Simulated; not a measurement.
**(CdS)2(CdSe)2 [001] superlattice, started as zinc blende: from the cell to its phonons**

Wanted: phonon frequencies of (CdS)2(CdSe)2 [001] superlattice, started as zinc blende and what follows from them.

Method: DFT LDA, scalar-relativistic, plane waves, PAW.

The structure was built from a prototype and need not be the compound's stable phase.

## 1. The structure

It takes space group P-4m2 (No. 115, tetragonal). Conventional cell: a = 4.197 Å, b = 4.197 Å, c = 11.870 Å, α = 90.00°, β = 90.00°, γ = 90.00°. Nearest to Cd lie 2 Se at 2.57 Å and 2 S at 2.57 Å. Nearest to Cd lie 4 S at 2.57 Å. Cd has 4 Se at 2.57 Å nearest. S has 4 Cd at 2.57 Å nearest. Nearest to Se lie 4 Cd at 2.57 Å. Farther neighbours and most contacts between anions are not listed.

## 2. Coarse relaxation

The start is far from rest, so a relaxation with loose tolerances brings it close first.

input.yaml

```yaml
crystal:
  lattice:
    - [2.9675, 2.9675, 0.0]
    - [-2.9675, 2.9675, 0.0]
    - [0.0, 0.0, 11.87]
  atoms:
    - { symbol: Cd, position: [0.0, 0.0, 0.0] }
    - { symbol: Cd, position: [0.5, 0.5, 0.25] }
    - { symbol: Cd, position: [0.0, 0.0, 0.5] }
    - { symbol: Cd, position: [0.5, 0.5, 0.75] }
    - { symbol: S, position: [0.5, 0.0, 0.125] }
    - { symbol: S, position: [1.0, 0.5, 0.375] }
    - { symbol: Se, position: [0.5, 0.0, 0.625] }
    - { symbol: Se, position: [1.0, 0.5, 0.875] }
kpoints:
  mp_grid: { grid: [6, 6, 2] }
hamiltonian:
  xc: lda
scf:
  occupations: { method: gaussian, width: 0.1 }
output:
  forces: true
  stress: true
  eigenvalues: true
relax:
  adjacent_minimum: "off"
  f_tol: 0.05
  max_steps: 80
  cell: { stress_tol: 0.5 }
```

The run is started by

```console
$ dft run input.yaml --threads 4 --pin off --max-ram 14336MiB --backend cpu --events-out ev --progress --plain --runs-dir out
```

Numbers of over 12 decimals in the logs are rounded to 6 here.

Output:

```text
The last accepted step is kept in <dir> (removed where the run ends without a failure and the disk answers)
Engine: dft, aarch64-unknown-linux-gnu
Pseudopotentials: kind: paw
Pseudopotential: Cd, paw, valence charge 20, recommended cutoff 420 eV (normal), Cd.paw
Pseudopotential: S, paw, valence charge 6, recommended cutoff 420 eV (normal), S.paw
[...]
- [2.945559, 2.945559, 0]
    - [-2.945559, 2.945559, 0]
    - [0, 0, 11.732296]
  atoms:
    - { symbol: Cd, position: [0, 0, 0.012715] }
    - { symbol: Cd, position: [0.5, 0.5, 0.25] }
    - { symbol: Cd, position: [0, 0, 0.487285] }
    - { symbol: Cd, position: [0.5, 0.5, 0.750000] }
    - { symbol: S, position: [0.5, 0, 0.131451] }
    - { symbol: S, position: [1.0, 0.5, 0.368549] }
    - { symbol: Se, position: [0.5, 0, 0.618636] }
    - { symbol: Se, position: [1.0, 0.5, 0.881364] }
[key lines of the parts left out:]
SCF converged after 4 iterations
Free energy (F): -44981.721033 eV
Fermi energy:    7.836118 eV
P = ⅓ Tr σ = -0.0557 GPa (-0.557 kbar)
```

Wall time 23 s (4 threads of Arm Neoverse V2, shared host); peak memory 0.72 GiB.

Relaxation path:

| step | energy less that of the first step (eV) | largest force component (eV/Å) | pressure (GPa) | volume (Å³) |
| --- | --- | --- | --- | --- |
| 1 | 0.0000 | 0.6281 | -1.39 | 209.06 |
| 2 | -0.1226 | 0.1354 | 0.14 | 202.95 |
| 3 | -0.1357 | 0.0103 | -0.06 | 203.59 |
| 4* | -0.1349 | 0.0102 | -0.06 | 203.59 |

Relaxation steps marked * repeat the geometry before them on a plane-wave basis chosen anew for their cell, so energy and pressure can jump there.

The run keeps the 8 symmetry operations that it works with, so distortions that break them were not tested.

| conventional cell, symmetrised | before | after | change |
| --- | --- | --- | --- |
| a (Å) | 4.197 | 4.166 | -0.7 % |
| b (Å) | 4.197 | 4.166 | -0.7 % |
| c (Å) | 11.870 | 11.732 | -1.2 % |
| volume (Å³/atom) | 26.13 | 25.45 | -2.6 % |

The atoms that moved most (Å, as changes of fractional coordinates times the final cell):

| atom | dx | dy | dz | length |
| --- | --- | --- | --- | --- |
| Cd1 | 0.000 | 0.000 | 0.149 | 0.149 |
| Cd3 | 0.000 | 0.000 | -0.149 | 0.149 |
| S5 | 0.000 | 0.000 | 0.076 | 0.076 |
| S6 | 0.000 | 0.000 | -0.076 | 0.076 |
| Se8 | 0.000 | 0.000 | 0.075 | 0.075 |
| Se7 | 0.000 | 0.000 | -0.075 | 0.075 |

This step gave:

* pressure: -0.05571 GPa
* volume per atom: 25.45 Å³
* gap on the k-mesh: 0.6147 eV
* direct gap on mesh: 0.6147 eV

In this step the volume went from 26.13 to 25.45 Å³/atom.

## 3. Relaxation

Harmonic phonons are second derivatives at a point where the forces vanish, and they are wanted at zero stress, so atoms and cell are relaxed first.

input.yaml

```yaml
crystal:
  lattice:
    - [2.9455594364, 2.9455594364, 0.0]
    - [-2.9455594364, 2.9455594364, 0.0]
    - [0.0, 0.0, 11.732296297]
  atoms:
    - { symbol: Cd, position: [0.0, 0.0, 0.0127151338] }
    - { symbol: Cd, position: [0.5, 0.5, 0.25] }
    - { symbol: Cd, position: [0.0, 0.0, 0.4872848662] }
    - { symbol: Cd, position: [0.5, 0.5, 0.75] }
    - { symbol: S, position: [0.5, 0.0, 0.1314505525] }
    - { symbol: S, position: [1.0, 0.5, 0.3685494475] }
    - { symbol: Se, position: [0.5, 0.0, 0.6186357955] }
    - { symbol: Se, position: [1.0, 0.5, 0.8813642045] }
kpoints:
  mp_grid: { grid: [6, 6, 2] }
hamiltonian:
  xc: lda
scf:
  occupations: { method: gaussian, width: 0.02 }
output:
  forces: true
  stress: true
  eigenvalues: true
  write_density: true
  write_potential: true
  elf: true
  volumetric_format: npy
relax:
  adjacent_minimum: "off"
  f_tol: 0.005
  max_steps: 80
  cell: { stress_tol: 0.05 }
```

Output:

```text
[...]
Crystal: 8 atoms, lattice volume = 203.586 Å³
Basis set: ecut = 420 eV, 3943 PW (Γ)
Bands: 75, of which v1, the nominal top of the filled ones, is band 62 counted from 1 (61 counted from 0)
Symmetry: 8 space group operations
[...]
k-points: 20 of 72
[...]
SCF iter   1: F=—  HF=-44981.755540 eV  |F-HF|=—  |Δ(HF+E_count)|=         —  Δρ=7.80e-3  dr2=1.10e-1  ethr=1.77e-3  ⟨swp⟩=6.0  Hψ=5332  notcnv=0  defer=9
[...]
SCF iter   8: F=-44981.721033 eV  HF=-44981.721033 eV  |F-HF|=9.52e-9  |Δ(HF+E_count)|=   4.69e-8  Δρ=2.51e-6  dr2=1.20e-8  ethr=8.06e-11  ⟨swp⟩=13.1  Hψ=10560  notcnv=0
SCF 1 converged in 8 iterations: F = -44981.721033 eV  dr2 = 1.20e-8
[...]
relax step   1: F+E_penalty+E_count = -44981.72103261 eV  Δ(F+E_penalty+E_count) = +0.000e0 eV  max|allowed force component| = 1.023e-2 eV/Å  Δτ_max = 0.0000 Å  P = -0.056 GPa  Ω = 203.586 Å³  (8 SCF iters, dr2 threshold 1.00e-7 eV, accepted)
Crystal: 8 atoms, lattice volume = 203.388 Å³
[...]
SCF iter   5: F=-44981.721118 eV  HF=-44981.721118 eV  |F-HF|=7.28e-10  |Δ(HF+E_count)|=   2.06e-8  Δρ=1.33e-6  dr2=3.62e-9  ethr=8.56e-12  ⟨swp⟩=7.2  Hψ=7684  notcnv=0
SCF 2 converged in 5 iterations: F = -44981.721118 eV  dr2 = 3.62e-9
relax step   2: F+E_penalty+E_count = -44981.72111821 eV  Δ(F+E_penalty+E_count) = -8.560e-5 eV  max|allowed force component| = 1.200e-3 eV/Å  Δτ_max = 0.0019 Å  P = +0.005 GPa  Ω = 203.388 Å³  energy of the carried Pulay correction = +2.582e-5 eV  (5 SCF iters, dr2 threshold 1.06e-8 eV, accepted)
[...]
SCF iter   1: F=—  HF=-44981.721081 eV  |F-HF|=—  |Δ(HF+E_count)|=         —  Δρ=1.63e-6  dr2=3.94e-9  ethr=1.03e-7  ⟨swp⟩=3.5  Hψ=9498  notcnv=0  defer=1
eigensolver tolerance schedule: the retry pair's looser diagonalisation over-reported the residual by 32405.53 of it (diagonalisation noise at an unbounded share of the residual, at the tolerance the schedule requests for it); recorded, not acted on — ethr = c·dr2/N_el stays at c = 1.0e-1
SCF iter   2: F=—  HF=-44981.721105 eV  |F-HF|=—  |Δ(HF+E_count)|=   2.46e-5  Δρ=8.94e-7  dr2=1.69e-9  ethr=3.18e-12  ⟨swp⟩=3.0  Hψ=3513  notcnv=0  defer=1
[...]
SCF iter   4: F=-44981.721105 eV  HF=-44981.721105 eV  |F-HF|=1.46e-11  |Δ(HF+E_count)|=  1.46e-11  Δρ=1.06e-7  dr2=1.90e-11  ethr=1.00e-12  ⟨swp⟩=4.3  Hψ=7267  notcnv=0
SCF 3 converged in 4 iterations: F = -44981.721105 eV  dr2 = 1.90e-11
relax step   3: F+E_penalty+E_count = -44981.72110543 eV  Δ(F+E_penalty+E_count) = +1.278e-5 eV  max|allowed force component| = 1.199e-3 eV/Å  Δτ_max = 0.0000 Å  P = +0.004 GPa  Ω = 203.388 Å³  stress off target by 1.22e-2 GPa  SCF on the basis re-selected at this cell (its energy is not comparable with the rows above)  (4 SCF iters)
[...]
SCF converged after 4 iterations
Free energy (F): -44981.721105 eV
[...]
Internal energy: -44981.721105 eV  (E = F + TS)
E sigma→0 (E₀):  -44981.721105 eV
Fermi energy:    7.847127 eV
[...]
--- Forces (eV/Å), atoms counted from 1 ---
  atom   1  Cd    -0.00000000    -0.00000000     0.00014252
  atom   2  Cd    -0.00000000     0.00000000    -0.00000000
  atom   3  Cd    -0.00000000     0.00000000    -0.00014252
  atom   4  Cd    -0.00000000     0.00000000    -0.00000000
  atom   5  S      0.00000000     0.00000000    -0.00119899
  atom   6  S      0.00000000     0.00000000     0.00119899
  atom   7  Se     0.00000000     0.00000000     0.00020220
  atom   8  Se     0.00000000     0.00000000    -0.00020220
  max |Σ_I F_I| component: 2.02e-17 eV/Å
--- Stress (GPa, compression-positive) ---
        0.000663       0.000000       0.000000
        0.000000       0.000663      -0.000000
        0.000000      -0.000000       0.012172
  P = ⅓ Tr σ = 0.0045 GPa (0.045 kbar)
--- Band table (eV; the first three rows and the last of 20) ---
  k-point 0: bands = [... 58 lower, 6.4416, 7.4827, 7.5395, 7.5395, 8.1543, 10.5273, 10.8188, 10.8316, ... 9 higher]
  k-point 1: bands = [... 58 lower, 6.9772, 6.9772, 7.3156, 7.3156, 9.4575, 9.5371, 10.7033, 10.8418, ... 9 higher]
  k-point 2: bands = [... 58 lower, 6.4618, 6.5235, 7.1330, 7.4661, 9.2906, 10.7825, 10.8395, 11.0438, ... 9 higher]
  k-point 19: bands = [... 58 lower, 5.2963, 5.3448, 5.3788, 5.3788, 11.1840, 11.1840, 11.4580, 11.4580, ... 9 higher]
--- Relaxed structure (2 steps of the walk, 2 accepted, 1 SCFs on fresh bases) ---
[...]
cell:  # Å, volume = 203.3881 Å³
    - [2.943972, 2.943972, 0]
    - [-2.943972, 2.943972, 0]
    - [0.0, 0, 11.733516]
  atoms:
    - { symbol: Cd, position: [0, 0, 0.012880] }
    - { symbol: Cd, position: [0.500000, 0.500000, 0.25] }
    - { symbol: Cd, position: [0, 0, 0.487120] }
    - { symbol: Cd, position: [0.500000, 0.500000, 0.750000] }
    - { symbol: S, position: [0.500000, 0, 0.131528] }
    - { symbol: S, position: [1.0, 0.5, 0.368472] }
    - { symbol: Se, position: [0.500000, 0, 0.618579] }
    - { symbol: Se, position: [1.0, 0.5, 0.881421] }
```

Wall time 20 s (4 threads); peak memory 0.71 GiB.

Little changed from the start: no atom moved by 0.005 Å and no cell edge by 0.1 %.

This step gave:

```yaml
pressure: 0.004500 GPa
gap_on_the_k_mesh: 0.6148 eV
volume_per_atom: 25.42 Å³
direct_gap_on_mesh: 0.6148 eV
```

ELF in the ac plane at fractional y = 0.000, with atoms of Cd and S and Se within 0.2 Å of it. It is the smooth field of the valence electrons, not physical close to the nuclei.

Ten even steps from '0' (0.01) to '9' (0.87), each cell a mean:
```
65421111112346
22211000001222
11100000000011
00000000000000
00000000000000
00001233220000
00135677764200
00368888887520
01578742588731
11379843688621
43237888885223
87422577642357
97531222222368
54321100012234
21110000001112
00000000000000
00000000000000
00001344321000
00136788875200
01368987898620
11479810489621
22259965898422
65325899973246
98532355432368
```
Columns run along a (4.2 Å), rows up along c (11.7 Å). Atoms in or near the plane, at fractional coordinates: Cd at (0.00, 0.01), Cd at (0.00, 0.49), S at (0.50, 0.13), Se at (0.50, 0.62).

Electrostatic potential energy in the ac plane at fractional y = 0.000, with atoms of Cd and S and Se within 0.2 Å of it. With pseudopotentials it is smooth inside the atoms' cores, unlike the true potential.

Values in eV, 24 rows by 14 columns, each cell a mean:
```
-19 -17 -10   0   9  11  12  12  12  10   6  -3 -13 -17
 -3  -1   4   8  11  12  12  12  12  12  10   8   2  -2
 10  10  11  12  12  12  12  12  12  12  12  11  11  10
 12  12  12  12  12  12  12  12  12  12  12  12  12  12
 13  13  13  13  12  12  12  12  12  12  13  13  13  13
 13  13  13  13  12  12  12  12  12  12  12  13  13  13
 13  13  13  12  11   9   7   6   8   9  11  12  13  13
 13  13  12  10   3  -6  -9  -9  -9  -4   7  11  12  13
 12  12  10   7  -8 -10  -1   1  -4 -11  -2   8  11  12
  7   7   8   6  -7 -10  -2   0  -5 -11  -1   7   8   7
-11  -9  -2   4   3  -4  -9  -9  -8  -2   5   3  -5 -10
-24 -20 -14  -4   7   8   8   8   8   8   4  -7 -17 -21
-25 -22 -15  -5   7  10  11  12  11  10   4  -8 -18 -23
-14 -12  -5   4   9  11  12  12  12  11   8   2  -8 -13
  4   5   8  10  11  12  12  12  12  12  11   9   7   4
 11  11  12  12  12  12  12  12  12  12  12  12  11  11
 13  13  13  12  12  12  12  12  12  12  12  12  13  13
 13  13  13  13  12  12  12  11  12  12  12  13  13  13
 13  13  12  12  10   8   5   4   6   9  11  12  13  13
 12  12  12  10   3 -11 -22 -23 -19  -7   7  11  12  12
 10  10  10   8  -7 -24 -24 -20 -27 -22   1   8  10  10
 -4  -1   4   6  -1 -17 -26 -25 -25 -13   4   6   2  -2
-20 -17 -11  -1   6   4  -1  -3   1   5   5  -4 -14 -18
-27 -23 -15  -6   7  10  11  11  10   9   3  -9 -18 -25
```
Columns run along a (4.2 Å; values clipped at the 3rd and 97th percentile), rows up along c (11.7 Å). Atoms in or near the plane, at fractional coordinates: Cd at (0.00, 0.01), Cd at (0.00, 0.49), S at (0.50, 0.13), Se at (0.50, 0.62).

Valence density in the ac plane at fractional y = 0.000, with atoms of Cd and S and Se within 0.2 Å of it. It is the smooth field of the valence electrons, not physical close to the nuclei.

Ten steps, logarithmic in the rise over the least value, from '0' (0 e/Å³) to '9' (26 e/Å³), each cell a mean:
```
77420000001257
32100000000122
00000000000000
00000000000000
00000000000000
00000000000000
00000111110000
00011345421000
00013599842100
11113589742111
54222344322234
98531111111368
98531000001378
65310000000145
11000000000011
00000000000000
00000000000000
00000000000000
00001122110000
00012333321000
00112321332100
32122333332122
87422222222357
98631111111479
```
Columns run along a (4.2 Å), rows up along c (11.7 Å). Atoms in or near the plane, at fractional coordinates: Cd at (0.00, 0.01), Cd at (0.00, 0.49), S at (0.50, 0.13), Se at (0.50, 0.62).

In this step the volume went from 25.45 to 25.42 Å³/atom.

## 4. Relaxing to small forces for the phonons

Phonons need a cell at rest on their own settings, so the relaxation is repeated with tight tolerances on forces and stress on the k mesh and occupations of the first response run.

input.yaml

```yaml
crystal:
  lattice:
    - [2.9439723166, 2.9439723166, 0.0]
    - [-2.9439723166, 2.9439723166, 0.0]
    - [0.0, 0.0, 11.7335161081]
  atoms:
    - { symbol: Cd, position: [0.0, 0.0, 0.0128799616] }
    - { symbol: Cd, position: [0.5, 0.5, 0.25] }
    - { symbol: Cd, position: [0.0, 0.0, 0.4871200384] }
    - { symbol: Cd, position: [0.5, 0.5, 0.75] }
    - { symbol: S, position: [0.5, 0.0, 0.1315282146] }
    - { symbol: S, position: [1.0, 0.5, 0.3684717854] }
    - { symbol: Se, position: [0.5, 0.0, 0.6185794747] }
    - { symbol: Se, position: [1.0, 0.5, 0.8814205253] }
kpoints:
  mp_grid: { grid: [8, 8, 2] }
hamiltonian:
  xc: lda
scf:
  occupations: { method: fixed }
output:
  forces: true
  stress: true
  eigenvalues: true
relax:
  adjacent_minimum: "off"
  f_tol: 0.001
  max_steps: 60
  cell: { stress_tol: 0.01 }
```

Output:

```text
[...]
Crystal: 8 atoms, lattice volume = 203.388 Å³
Basis set: ecut = 420 eV, 3943 PW (Γ)
Bands: 75, of which v1, the nominal top of the filled ones, is band 62 counted from 1 (61 counted from 0)
Symmetry: 8 space group operations
[...]
k-points: 30 of 128
[...]
- [2.942053, 2.942053, 0]
    - [-2.942053, 2.942053, 0]
    - [0, 0, 11.748986]
  atoms:
    - { symbol: Cd, position: [0, 0, 0.012850] }
    - { symbol: Cd, position: [0.5, 0.5, 0.250000] }
    - { symbol: Cd, position: [0, 0, 0.487150] }
    - { symbol: Cd, position: [0.5, 0.5, 0.75] }
    - { symbol: S, position: [0.5, 0, 0.131494] }
    - { symbol: S, position: [1.0, 0.5, 0.368506] }
    - { symbol: Se, position: [0.5, 0, 0.618600] }
    - { symbol: Se, position: [1.0, 0.5, 0.881400] }
[key lines of the parts left out:]
SCF converged after 5 iterations
Free energy (F): -44981.727652 eV
Fermi energy:    7.539897 eV
P = ⅓ Tr σ = 0.0010 GPa (0.010 kbar)
```

Wall time 38 s (4 threads); peak memory 0.78 GiB.

Step by step:

| step | energy less that of the first step (eV) | largest force component (eV/Å) | pressure (GPa) | volume (Å³) |
| --- | --- | --- | --- | --- |
| 1 | 0.0000 | 0.0018 | 0.00 | 203.39 |
| 2 | 0.0000 | 0.0004 | 0.00 | 203.40 |
| 3 | 0.0000 | 0.0006 | 0.00 | 203.39 |
| 4* | 0.0000 | 0.0006 | 0.00 | 203.39 |

Relaxation steps marked * repeat the geometry before them on a plane-wave basis chosen anew for their cell, so energy and pressure can jump there.

The run keeps the 8 symmetry operations that it works with, so distortions that break them were not tested.

| conventional cell, symmetrised | before | after | change |
| --- | --- | --- | --- |
| a (Å) | 4.163 | 4.161 | -0.1 % |
| b (Å) | 4.163 | 4.161 | -0.1 % |
| c (Å) | 11.734 | 11.749 | +0.1 % |
| volume (Å³/atom) | 25.42 | 25.42 | +0.0 % |

This step gave:

* pressure: 0.001015 GPa
* gap on the k-mesh: 0.6138 eV
* direct gap on mesh: 0.6138 eV

The largest force component left is 0.59 meV/Å and the pressure is 0.001 GPa, within the tolerances set. The cell now holds 25.42 Å³/atom.

(Part 1 of 2 ends here.)

[Logs are printed without paths, hosts, clocks, repeated set-up lines and the standing remarks that a program may print on its own settings, such as how far it seeks lower states.]

[Hosts, paths, dates, database ids (printed as entryN), source tags and the programs' standing remarks are cut or masked in the printed files.]
